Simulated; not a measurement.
Entries from a set of simulations; values are calculated unless marked as measured. Some values are withheld and marked by numbers in brackets.

## How Hf(0001) screens a field

The cell holds 9 atoms: 9 Hf. Its edges and angles: a = 3.200 Å, b = 3.200 Å, c = 38.250 Å, α = 90.0°, β = 90.0°, γ = 60.0°. Vacuum lies along c.

```xyz
9
Lattice="3.2000 0.0000 0.0000 1.6000 2.7713 0.0000 0.0000 0.0000 38.2496" Properties=species:S:1:pos:R:3
Hf    0.0000    0.0000    9.0000
Hf    3.2000    1.8475   11.5312
Hf    0.0000    0.0000   14.0624
Hf    3.2000    1.8475   16.5936
Hf    0.0000    0.0000   19.1248
Hf    3.2000    1.8475   21.6560
Hf    0.0000    0.0000   24.1872
Hf    3.2000    1.8475   26.7184
Hf    0.0000    0.0000   29.2496
```

| Item | Value |
| --- | --- |
| method | plane-wave DFT, LDA, built-in PAW (and 1 further level or step) |
| program | unnamed code |
| settings of one run | cutoff 420 eV, 18×18×1 k-mesh, Fermi-Dirac occupations, smearing width 0.1 eV, metal Hf, face 0001, 9 layers |
| cost | 10 runs, 30 min in all on 4 threads of Arm Neoverse N1, shared host (the runs of this entry) |
| notes | The program’s warnings: xc potential rough in thin density. The atoms are held at bulk positions with the tabulated experimental lattice constant. |
| work function | 4.55 eV |
| image plane, upper face | [1] |
| induced electrons on the upper face over ε₀E | -1.000 |
| equivalent conductor thickness p/(ε₀AE) | 24.9 Å |
| inner field over outer field | -5.2e-5 |

Fill in the bracketed values.

[1] image plane, upper face (Hf(0001)): 2.34 Å. The induced charge has its centre 2.34 Å outside the outermost atoms; this is the plane from which a capacitor's gap or an image potential counts.

[Logs are printed without paths, hosts, clocks, repeated set-up lines and the standing remarks that a program may print on its own settings, such as how far it seeks lower states.]

[Hosts, paths, dates, database ids (printed as entryN), source tags and the programs' standing remarks are cut or masked in the printed files.]

[Maps of the electrostatic potential energy from the program leave out the sawtooth potential of an applied field or a dipole correction, so their vacuum need not be flat; planar profiles and work functions include it.]
